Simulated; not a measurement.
# Gate voltage at the highest density: 1T-VSe2 monolayer

A layer charged from two gates alike needs a voltage that grows with the carrier density; the slope is e over the total capacitance.

How it was computed: unnamed code, plane waves with PAW datasets (the program's set soft_2), PBE-D3(BJ); isolated slab, charged sheets 4 Å from the outer atoms behind model barriers, atoms held, Fermi-Dirac smearing of 0.02585 eV. The voltage is that of the gates (their mean) against the layer's Fermi level, from the uncharged case, which has no gap over 0.05 eV.

```tsv
run	added electrons (10¹³ per cm²)	gate voltage (V)
run 1	−1.00	−0.27
run 2	−2.00	−0.55
run 3	−4.00	−1.09
run 4	−7.00	−1.92
run 5	−11.00	?
```

**Question.** What value belongs in the row marked “?”, and how far can the other rows tell?

A least-squares line through the 4 rows shown has slope 0.2745 and intercept 0.0033; no row lies more than 0.01 V off it. The capacitance is 1.602/0.2745 = 5.84 µF/cm², against 4.43 µF/cm² for plates 4 Å apart in vacuum on both sides; it is the larger, as where the added charge has its centre outside the outer atoms (not examined here). At −11.00 it gives 0.2745 × (−11.00) + 0.0033 = −3.02 V, beyond the rows fitted. Rounding and scatter of the rows alone allow about ±0.012 V there.

The run itself gives −3.02 V: a miss of 0.00 V, or 0.0 % of the value. The line holds within the rounding of the rows.

**Limits.** The gates are model sheets, not atoms, and low densities sample few k-points.

Wall times in the study that this comes from, which may hold more runs than are used here (PBE-D3(BJ), spin-polarised, VSe2, 3 atoms, cutoff 420 eV), all on 4 threads of Arm Neoverse V1, shared host:

| run | charge | k-mesh | wall time |
| --- | --- | --- | --- |
| cell relaxation | 0 | 12×12×1 | 40 s |
| SCF, bands and DOS | 0 | 48×48×1 | 3.1 min |
| SCF and bands | +0.009348 | 48×48×1 | 3 min |
| SCF and bands | +0.018696 | 48×48×1 | 3 min |
| SCF and bands | +0.037392 | 48×48×1 | 3.1 min |
| SCF and bands | +0.065434 | 48×48×1 | 3.1 min |
| SCF and bands | +0.102826 | 48×48×1 | 3.1 min |
| SCF, bands and DOS | -0.018696 | 48×48×1 | 3 min |
| SCF, bands and DOS | -0.056086 | 48×48×1 | 2.9 min |

[Logs are printed without paths, hosts, clocks, repeated set-up lines and the standing remarks that a program may print on its own settings, such as how far it seeks lower states.]
